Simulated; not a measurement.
## Simulated STM of Al(511)

Wanted: filled- and empty-state images of Al(511).

Calculated with an electronic-structure code; plane-wave DFT, PBE, built-in PAW, in the first sound run; inputs show where later runs differ.

## Step 1: Set-up

The cell holds 11 atoms: 11 Al. Its edges and angles: a = 2.864 Å, b = 7.577 Å, c = 24.794 Å, α = 90.0°, β = 90.0°, γ = 100.9°. Vacuum lies along c.

## Step 2: Relaxation

The structure is relaxed first, because levels and dipoles at a surface follow the positions of the outer atoms.

input.yaml

```yaml
crystal:
  lattice:
    - [2.86378246, 0.0, 0.0]
    - [-1.43189123, 7.44032509, 0.0]
    - [0.0, 0.0, 24.7942286341]
  atoms:
    - { symbol: Al, position: [0.55555556, 0.11111111, 0.3428217157] }
    - { symbol: Al, position: [0.74074074, 0.48148148, 0.3742573726] }
    - { symbol: Al, position: [0.92592593, 0.85185185, 0.4056930294] }
    - { symbol: Al, position: [0.11111111, 0.22222222, 0.4371286863] }
    - { symbol: Al, position: [0.2962963, 0.59259259, 0.4685643431] }
    - { symbol: Al, position: [0.48148148, 0.96296296, 0.5] }
    - { symbol: Al, position: [0.66666667, 0.33333333, 0.5314356569] }
    - { symbol: Al, position: [0.85185185, 0.7037037, 0.5628713137] }
    - { symbol: Al, position: [0.03703704, 0.07407407, 0.5943069706] }
    - { symbol: Al, position: [0.22222222, 0.44444444, 0.6257426274] }
    - { symbol: Al, position: [0.40740741, 0.81481481, 0.6571782843] }
kpoints:
  mp_grid: { grid: [10, 4, 1] }
hamiltonian:
  xc: pbe
scf:
  occupations: { method: fermi_dirac, width: 0.1 }
  convergence: { dr2_threshold: 1.0e-08 }
efield:
  axis: 3
  dipole_correction: true
  ramp_position: 0.97
  ramp_width: 0.06
relax:
  f_tol: 0.015
  max_steps: 90
  constraints: [{ sites: [0, 1, 2] }]
output:
  write_potential: true
  write_density: true
  volumetric_format: npy
```

Run with:

```sh
dft run input.yaml --threads 2 --pin off --max-ram 3072MiB --backend cpu --events-out ev --progress --plain --runs-dir out
```

Numbers of over 12 decimals in the logs are rounded to 6 here.

The program printed:

```text
Warning: crystal.symmetry: narrowed to the stabiliser of the k-point mesh — unitary ops 2 → 1; excluded 1 operation that carries a point of the 10×4×1 mesh (shift [0, 0, 0]) off the mesh (the run samples exactly the mesh kpoints.mp_grid names, as under crystal.symmetry.detect: false, and its converged state has the mesh's symmetry, not the crystal's; ε∞, the Born charges and the force constants of a linear response (`dielectric:` by the response, `phonons.method: dfpt`) are averaged over those of the crystal's operations that the state keeps within a tolerance, where `mesh_tensors`, `unaveraged_element` or `gamma_mean_max_change_ev_ang2` stands beside them; [rest of the remark cut]
Engine: dft, x86_64-unknown-linux-gnu
Pseudopotentials: kind: paw
Pseudopotential: Al, paw, valence charge 3, recommended cutoff 420 eV (normal), Al.paw
Functional definition: PBE
  parameter kappa = 0.804
  parameter beta = 0.066725
  exchange = pbe_x(kappa = kappa, mu = beta*pi^2/3)
  correlation = pbe_c(beta = beta)
Crystal: 11 atoms, lattice volume = 528.302 Å³
Basis set: ecut = 420 eV, 10339 PW (Γ), exchange–correlation on 40×108×360 points (8 copies of the dense FFT grid, shifted against one another)
Bands: 28, of which v1, the nominal top of the filled ones, is band 17 counted from 1 (16 counted from 0)
Symmetry: 1 space group operations
k-points: 22 of 40 (time reversal used)
Non-local potential: Al, projectors of the file, l = 0: 2, l = 1: 2, l = 2: 1
PAW form: soft (Blöchl's): semilocal exchange-correlation on the pseudo side does not see the compensation charge
PAW one-centre angular grid: Al, 110 points (default); XC on 64 Gauss nodes
Initial density: superposition of atomic densities (neutral atoms: chi_scale 0, normalization atom), corrected by the library's trained network
Initial wavefunctions: pseudopotential atomic-orbital guess
Functional: x = pbe(κ = 0.804, μ = 0.219515), c = pbe(β = 0.066725)
SCF iter   1: F=—  HF=-5909.921360 eV  |F-HF|=—  |Δ(HF+E_count)|=         —  Δρ=1.09e-3  dr2=1.85e-2  ethr=1.77e-3  p=0.000 e·Å  D=3.13e-14 V/Å  ΔV_dip=-0.00 eV  dr2_dipole=1.74e-7  V_vac-E_F(+/−)=4.13/4.13 eV  ⟨swp⟩=11.8  Hψ=4502  notcnv=0  defer=2
efield: sawtooth ramp at fractional position 0.9700 (set: `efield.ramp_position`, or a place that a band, a saddle search or an elastic batch's reference lends), width 0.0600; the density the first Hamiltonian is built on has a dipole p = 0.000 e·Å; the dipole correction subtracts the counter field D = 3.13e-14 V/Å, which shifts the + side's vacuum level by -0.00 eV against the − side's; the planar-averaged density in the ramp window peaks in size at 1.3e-5 e/Å³
preconditioner: auto → LDOS  [metal: Δε(μ)=0.063 eV  Ē_g=6.232 eV  σ=0.100 eV  W_gap=0.16  n_scr=40 (ndim 8)  ℏωp=9.3 eV  f_vac=0.526  D(μ)=4.73/eV (n_scr^D=24)  β→1.0]
SCF iter   2: F=—  HF=-5909.921061 eV  |F-HF|=—  |Δ(HF+E_count)|=   2.99e-4  Δρ=3.21e-4  dr2=1.39e-3  ethr=5.61e-5  p=-0.000 e·Å  D=-1.64e-5 V/Å  ΔV_dip=0.00 eV  dr2_dipole=2.66e-7  V_vac-E_F(+/−)=4.23/4.23 eV  ⟨swp⟩=2.9  Hψ=1252  notcnv=0  defer=9
SCF iter   3: F=—  HF=-5909.921239 eV  |F-HF|=—  |Δ(HF+E_count)|=   1.78e-4  Δρ=9.62e-5  dr2=1.97e-4  ethr=4.20e-6  p=-0.000 e·Å  D=-1.08e-6 V/Å  ΔV_dip=0.00 eV  dr2_dipole=2.04e-9  V_vac-E_F(+/−)=4.23/4.23 eV  ⟨swp⟩=2.3  Hψ=1020  notcnv=0  defer=9
SCF iter   4: F=—  HF=-5909.921238 eV  |F-HF|=—  |Δ(HF+E_count)|=   3.34e-7  Δρ=2.37e-5  dr2=1.12e-5  ethr=5.96e-7  p=0.000 e·Å  D=5.96e-7 V/Å  ΔV_dip=-0.00 eV  dr2_dipole=4.19e-9  V_vac-E_F(+/−)=4.23/4.23 eV  ⟨swp⟩=2.5  Hψ=974  notcnv=0  defer=9
SCF iter   5: F=—  HF=-5909.921414 eV  |F-HF|=—  |Δ(HF+E_count)|=   1.76e-4  Δρ=6.72e-6  dr2=7.56e-7  ethr=3.40e-8  p=0.000 e·Å  D=2.96e-7 V/Å  ΔV_dip=-0.00 eV  dr2_dipole=2.95e-10  V_vac-E_F(+/−)=4.23/4.23 eV  ⟨swp⟩=2.5  Hψ=1040  notcnv=0  defer=9
SCF iter   6: F=—  HF=-5909.921382 eV  |F-HF|=—  |Δ(HF+E_count)|=   3.25e-5  Δρ=1.79e-6  dr2=6.64e-8  ethr=2.29e-9  p=0.000 e·Å  D=5.38e-8 V/Å  ΔV_dip=-0.00 eV  dr2_dipole=1.26e-10  V_vac-E_F(+/−)=4.23/4.23 eV  ⟨swp⟩=2.5  Hψ=1046  notcnv=0  defer=9
SCF iter   7: F=-5909.921382 eV  HF=-5909.921382 eV  |F-HF|=4.96e-9  |Δ(HF+E_count)|=   6.73e-8  Δρ=4.16e-7  dr2=3.29e-9  ethr=3.03e-11  p=0.000 e·Å  D=5.17e-8 V/Å  ΔV_dip=-0.00 eV  dr2_dipole=5.24e-12  V_vac-E_F(+/−)=4.23/4.23 eV  ⟨swp⟩=10.3  Hψ=4191  notcnv=0
SCF 1 converged in 7 iterations: F = -5909.921382 eV  dr2 = 3.29e-9
  greatest PAW one-centre occupation: 0.488 electrons in one spin orbital (limit 2), on the Al atom at site 0 (counted from 0), in its partial waves of l = 0
relax step   1: F+E_penalty+E_count = -5909.92138163 eV  Δ(F+E_penalty+E_count) = +0.000e0 eV  max|allowed force component| = 3.019e-1 eV/Å  Δτ_max = 0.0000 Å  (7 SCF iters, accepted)
Initial density: handed on by an earlier stage of this run
Initial wavefunctions: those handed on with the density
iter 1 solved again at ethr=3.54e-4 eV; its pass at ethr=3.10e-3 eV (dr2=1.17e-1 eV) is discarded
SCF iter   1: F=—  HF=-5909.978987 eV  |F-HF|=—  |Δ(HF+E_count)|=         —  Δρ=2.32e-3  dr2=1.32e-1  ethr=3.54e-4  p=0.000 e·Å  D=5.17e-8 V/Å  ΔV_dip=-0.00 eV  dr2_dipole=2.88e-2  V_vac-E_F(+/−)=4.20/4.20 eV  ⟨swp⟩=1.2  Hψ=3056  notcnv=0  defer=10
efield: sawtooth ramp at fractional position 0.9700 (set: `efield.ramp_position`, or a place that a band, a saddle search or an elastic batch's reference lends), width 0.0600; the density the first Hamiltonian is built on has a dipole p = 0.000 e·Å; the dipole correction subtracts the counter field D = 5.17e-8 V/Å, which shifts the + side's vacuum level by -0.00 eV against the − side's; the planar-averaged density in the ramp window peaks in size at 6.1e-8 e/Å³
eigensolver tolerance schedule calibrated: the retry pair's looser diagonalisation under-reported the residual by θ = 0.11 (0.12/decade); ethr = c·dr2/N_el runs at the constant in force after the calibration composes with the one it found (an armed cap, an earlier calibration), c = 7.2e-2
preconditioner: auto → LDOS  [metal: Δε(μ)=0.048 eV  Ē_g=6.197 eV  σ=0.100 eV  W_gap=0.12  n_scr=40 (ndim 8)  ℏωp=9.3 eV  f_vac=0.523  D(μ)=4.73/eV (n_scr^D=24)  β→1.0]
SCF iter   2: F=—  HF=-5909.965591 eV  |F-HF|=—  |Δ(HF+E_count)|=   1.34e-2  Δρ=5.29e-4  dr2=3.76e-3  ethr=2.87e-4  p=-0.001 e·Å  D=-4.06e-4 V/Å  ΔV_dip=0.01 eV  dr2_dipole=9.80e-5  V_vac-E_F(+/−)=4.21/4.20 eV  ⟨swp⟩=2.9  Hψ=920  notcnv=0  defer=10
[...]
SCF iter   5: F=—  HF=-5909.974127 eV  |F-HF|=—  |Δ(HF+E_count)|=   4.18e-5  Δρ=8.97e-6  dr2=1.36e-6  ethr=2.94e-8  p=-0.001 e·Å  D=-3.62e-4 V/Å  ΔV_dip=0.01 eV  dr2_dipole=3.60e-8  V_vac-E_F(+/−)=4.17/4.16 eV  ⟨swp⟩=2.2  Hψ=1014  notcnv=0  defer=11
SCF iter   6: F=—  HF=-5909.974127 eV  |F-HF|=—  |Δ(HF+E_count)|=   6.03e-7  Δρ=2.14e-6  dr2=1.15e-7  ethr=4.11e-9  p=-0.001 e·Å  D=-3.69e-4 V/Å  ΔV_dip=0.01 eV  dr2_dipole=4.17e-10  V_vac-E_F(+/−)=4.17/4.16 eV  ⟨swp⟩=2.6  Hψ=1009  notcnv=0  defer=11
SCF iter   7: F=—  HF=-5909.974127 eV  |F-HF|=—  |Δ(HF+E_count)|=   7.50e-8  Δρ=8.28e-7  dr2=1.16e-8  ethr=3.03e-11  p=-0.001 e·Å  D=-3.68e-4 V/Å  ΔV_dip=0.01 eV  dr2_dipole=5.47e-10  V_vac-E_F(+/−)=4.17/4.16 eV  ⟨swp⟩=10.4  Hψ=4095  notcnv=0
SCF iter   8: F=-5909.974127 eV  HF=-5909.974127 eV  |F-HF|=2.70e-9  |Δ(HF+E_count)|=   2.42e-8  Δρ=2.61e-7  dr2=1.73e-9  ethr=3.03e-11  p=-0.001 e·Å  D=-3.68e-4 V/Å  ΔV_dip=0.01 eV  dr2_dipole=2.51e-10  V_vac-E_F(+/−)=4.17/4.16 eV  ⟨swp⟩=9.0  Hψ=3521  notcnv=0
SCF 3 converged in 8 iterations: F = -5909.974127 eV  dr2 = 1.73e-9
  greatest PAW one-centre occupation: 0.490 electrons in one spin orbital (limit 2), on the Al atom at site 0 (counted from 0), in its partial waves of l = 0
relax step   3: F+E_penalty+E_count = -5909.97412742 eV  Δ(F+E_penalty+E_count) = -8.447e-3 eV  max|allowed force component| = 2.293e-2 eV/Å  Δτ_max = 0.1276 Å  (8 SCF iters, accepted)
[...]
relax step   4: F+E_penalty+E_count = -5909.97474837 eV  Δ(F+E_penalty+E_count) = -6.210e-4 eV  max|allowed force component| = 2.265e-2 eV/Å  Δτ_max = 0.0672 Å  (7 SCF iters, accepted)
SCF iter   1: F=—  HF=-5909.975345 eV  |F-HF|=—  |Δ(HF+E_count)|=         —  Δρ=2.94e-4  dr2=2.36e-3  ethr=5.00e-5  p=-0.001 e·Å  D=-2.05e-4 V/Å  ΔV_dip=0.01 eV  dr2_dipole=5.69e-4  V_vac-E_F(+/−)=4.16/4.16 eV  ⟨swp⟩=2.0  Hψ=1565  notcnv=0  defer=15
efield: sawtooth ramp at fractional position 0.9700 (set: `efield.ramp_position`, or a place that a band, a saddle search or an elastic batch's reference lends), width 0.0600; the density the first Hamiltonian is built on has a dipole p = -0.001 e·Å; the dipole correction subtracts the counter field D = -2.05e-4 V/Å, which shifts the + side's vacuum level by +0.01 eV against the − side's; the planar-averaged density in the ramp window peaks in size at 7.3e-8 e/Å³
preconditioner: auto → LDOS  [metal: Δε(μ)=0.052 eV  Ē_g=6.224 eV  σ=0.100 eV  W_gap=0.13  n_scr=40 (ndim 8)  ℏωp=9.3 eV  f_vac=0.526  D(μ)=4.49/eV (n_scr^D=22)  β→1.0]
SCF iter   2: F=—  HF=-5909.975085 eV  |F-HF|=—  |Δ(HF+E_count)|=   2.60e-4  Δρ=7.81e-5  dr2=7.95e-5  ethr=7.15e-6  p=-0.001 e·Å  D=-2.93e-4 V/Å  ΔV_dip=0.01 eV  dr2_dipole=8.52e-7  V_vac-E_F(+/−)=4.16/4.16 eV  ⟨swp⟩=2.4  Hψ=1077  notcnv=0  defer=14
SCF iter   3: F=—  HF=-5909.975137 eV  |F-HF|=—  |Δ(HF+E_count)|=   5.18e-5  Δρ=2.19e-5  dr2=1.14e-5  ethr=2.41e-7  p=-0.001 e·Å  D=-3.64e-4 V/Å  ΔV_dip=0.01 eV  dr2_dipole=9.11e-7  V_vac-E_F(+/−)=4.16/4.16 eV  ⟨swp⟩=2.2  Hψ=967  notcnv=0  defer=14
SCF iter   4: F=—  HF=-5909.975137 eV  |F-HF|=—  |Δ(HF+E_count)|=   4.92e-7  Δρ=4.15e-6  dr2=3.30e-7  ethr=3.44e-8  p=-0.001 e·Å  D=-3.54e-4 V/Å  ΔV_dip=0.01 eV  dr2_dipole=2.91e-8  V_vac-E_F(+/−)=4.16/4.16 eV  ⟨swp⟩=2.4  Hψ=1008  notcnv=0  defer=14
SCF iter   5: F=—  HF=-5909.975106 eV  |F-HF|=—  |Δ(HF+E_count)|=   3.16e-5  Δρ=1.20e-6  dr2=2.13e-8  ethr=1.00e-9  p=-0.001 e·Å  D=-3.54e-4 V/Å  ΔV_dip=0.01 eV  dr2_dipole=5.66e-10  V_vac-E_F(+/−)=4.16/4.16 eV  ⟨swp⟩=2.4  Hψ=995  notcnv=0  defer=14
SCF iter   6: F=-5909.975106 eV  HF=-5909.975106 eV  |F-HF|=3.48e-9  |Δ(HF+E_count)|=   3.78e-8  Δρ=2.45e-7  dr2=5.94e-10  ethr=3.03e-11  p=-0.001 e·Å  D=-3.53e-4 V/Å  ΔV_dip=0.01 eV  dr2_dipole=5.93e-11  V_vac-E_F(+/−)=4.16/4.16 eV  ⟨swp⟩=9.5  Hψ=3835  notcnv=0
SCF 5 converged in 6 iterations: F = -5909.975106 eV  dr2 = 5.94e-10
relax step   5: F+E_penalty+E_count = -5909.97510557 eV  Δ(F+E_penalty+E_count) = -3.572e-4 eV  max|allowed force component| = 1.066e-2 eV/Å  Δτ_max = 0.0202 Å  (6 SCF iters, accepted)
NSCF: frozen V_eff on 22 k-points
the band table was solved once a step of the walk had ended and its energy, with any forces and stress, was formed, with the checks that follow a solve (4570 applications of the Hamiltonian). They found nothing against the state; the energy, forces and stress were not computed again (output.eigenvalues in the input reference)
SCF converged after 6 iterations
Free energy (F): -5909.975106 eV
Harris-Foulkes:  -5909.975106 eV  (|F-HF|=3.48e-9)
Internal energy: -5909.824962 eV  (E = F + TS)
E sigma→0 (E₀):  -5909.900034 eV
Entropy (-TS):   -0.150144 eV (-13.649 meV/atom)
Fermi energy:    0.055430 eV
Dipole field:    D = -0.000346 V/Å  (p = -0.001011 e·Å, saw-weighted, corrected)
Work function:   Φ+ = 4.1642 eV   Φ− = 4.1556 eV
Levels:          The Fermi level and band energies are counted from a zero that moves with the ramp; work functions are not
--- Per-component energies (eV) ---
  E_band       = -132.469769
  E_kinetic    = 235.962600
  E_local      = -7886.190254  (includes V_loc(G=0)·N_el)
  E_nonlocal   = 115.613468
  E_hartree    = 3874.728764
  E_xc         = -428.820261
  E_vxc        = -307.379484  (∫ρ·V_xc dr)
  E_paw        = -5140.225655  (= ΣΔE_a)
  E_vpaw       = -39.933424  (= ΣTr[D̂ρ^β])
  E_aug_tail   = -0.000023  (compensation charges beyond the density's cutoff)
  E_efield     = 0.000000  (sawtooth field / dipole correction)
  E_vefield    = 0.000201  (∫n·V_field dr)
  E_ewald      = 3319.106399
  E_smearing   = -0.150144  (= −TS)
  E_closure    = -0.000000  (closes the sum)
  Σ components = -5909.975106   (vs F -5909.975106, Δ=0.00e0)
--- Forces (eV/Å), atoms counted from 1 ---
  atom   1  Al     0.00087789     0.07813258     0.21656058
  atom   2  Al    -0.00201807    -0.02282926    -0.01526675
  atom   3  Al     0.00131823    -0.06410045    -0.18620443
  atom   4  Al     0.00077210    -0.00050306    -0.00612154
  atom   5  Al    -0.00173562     0.00322907    -0.00292713
  atom   6  Al    -0.00105841     0.00595382    -0.00883293
  atom   7  Al     0.00238182     0.00774070    -0.00777301
  atom   8  Al     0.00082552     0.00453725    -0.00505193
  atom   9  Al    -0.00181697    -0.01066255     0.00043255
  atom  10  Al    -0.00089398     0.00908626     0.00815313
  atom  11  Al     0.00134749    -0.01058708     0.00703161
  max |Σ_I F_I| component: 2.71e-6 eV/Å
--- Band table (eV; the first three rows and the last of 22) ---
  k-point 0: bands = [... 13 lower, -1.1058, -0.2693, -0.2364, -0.0076, 0.7676, 1.1640, 1.7998, 1.8439, ... 7 higher]
  k-point 1: bands = [... 13 lower, -1.6246, -1.2456, -0.5804, 0.1565, 0.6682, 1.5318, 2.2736, 2.3498, ... 7 higher]
  k-point 2: bands = [... 13 lower, -1.9010, -1.3958, -1.1679, 0.2070, 0.8877, 1.0047, 1.4556, 2.8221, ... 7 higher]
  k-point 21: bands = [... 13 lower, -1.7088, -0.8178, -0.5944, -0.4195, -0.3796, 0.5029, 0.7341, 1.1154, ... 7 higher]
--- Relaxed structure (5 steps of the walk, 5 accepted, 0 SCFs on fresh bases) ---
  F+E_penalty+E_count = -5909.97510557 eV   max|allowed force component| = 1.066e-2 eV/Å
  atoms:
    - { symbol: Al, position: [0.555555555, 0.111111, 0.3428217157] }
    - { symbol: Al, position: [0.74074074, 0.481481, 0.3742573726] }
    - { symbol: Al, position: [0.925926, 0.851852, 0.405693] }
    - { symbol: Al, position: [0.107470, 0.217793, 0.438780] }
    - { symbol: Al, position: [0.288420, 0.583581, 0.467833] }
    - { symbol: Al, position: [0.470037, 0.948078, 0.502489] }
    - { symbol: Al, position: [0.650398, 0.309058, 0.532991] }
    - { symbol: Al, position: [0.830660, 0.674393, 0.561167] }
    - { symbol: Al, position: [0.014847, 0.047438, 0.600392] }
    - { symbol: Al, position: [0.198774, 0.411510, 0.626872] }
    - { symbol: Al, position: [0.378006, 0.773736, 0.654488] }
```

Run time: 25 s. Hardware: 2 threads of AMD EPYC 9R45, shared host; peak memory 0.81 GiB.

The steps of the relaxation:

```tsv
step	energy less that of the first step (eV)	largest force component (eV/Å)
1	0.0000	0.3019
2	-0.0443	0.0534
3	-0.0527	0.0229
4	-0.0534	0.0227
5	-0.0537	0.0107
```

The atoms that moved most (Å):

```tsv
atom	dx	dy	dz	length
Al11	-0.025	-0.306	-0.067	0.314
Al9	-0.025	-0.198	0.151	0.250
Al10	-0.020	-0.245	0.028	0.247
Al8	-0.019	-0.218	-0.042	0.223
Al7	-0.012	-0.181	0.039	0.185
Al6	-0.011	-0.111	0.062	0.127
Al5	-0.010	-0.067	-0.018	0.070
Al4	-0.004	-0.033	0.041	0.053
```

The relaxed structure:

```cif
data_structure
_symmetry_space_group_name_H-M 'P 1'
_symmetry_Int_Tables_number 1
_cell_length_a 2.8638
_cell_length_b 7.5769
_cell_length_c 24.7942
_cell_angle_alpha 90.000
_cell_angle_beta 90.000
_cell_angle_gamma 100.893
_cell_volume 528.30
loop_
_atom_site_label
_atom_site_type_symbol
_atom_site_fract_x
_atom_site_fract_y
_atom_site_fract_z
_atom_site_occupancy
Al1 Al 0.55556 0.11111 0.34282 1
Al2 Al 0.74074 0.48148 0.37426 1
Al3 Al 0.92593 0.85185 0.40569 1
Al4 Al 0.10747 0.21779 0.43878 1
Al5 Al 0.28842 0.58358 0.46783 1
Al6 Al 0.47004 0.94808 0.50249 1
Al7 Al 0.65040 0.30906 0.53299 1
Al8 Al 0.83066 0.67439 0.56117 1
Al9 Al 0.01485 0.04744 0.60039 1
Al10 Al 0.19877 0.41151 0.62687 1
Al11 Al 0.37801 0.77374 0.65449 1
```

This step gave:

- energy at zero smearing: -5909.9000 eV
- work function, upper face: 4.164 eV
- dipole along the normal: -0.001011 e·Å

The relaxation took 5 steps and lowered the energy by 0.054 eV; the largest force on the free atoms ends at 0.011 eV/Å.

The work function of the upper face is 4.16 eV.

(Continued in part 2 of 4.)

[Logs are printed without paths, hosts, clocks, repeated set-up lines and the standing remarks that a program may print on its own settings, such as how far it seeks lower states.]

[Hosts, paths, dates, database ids (printed as entryN), source tags and the programs' standing remarks are cut or masked in the printed files.]
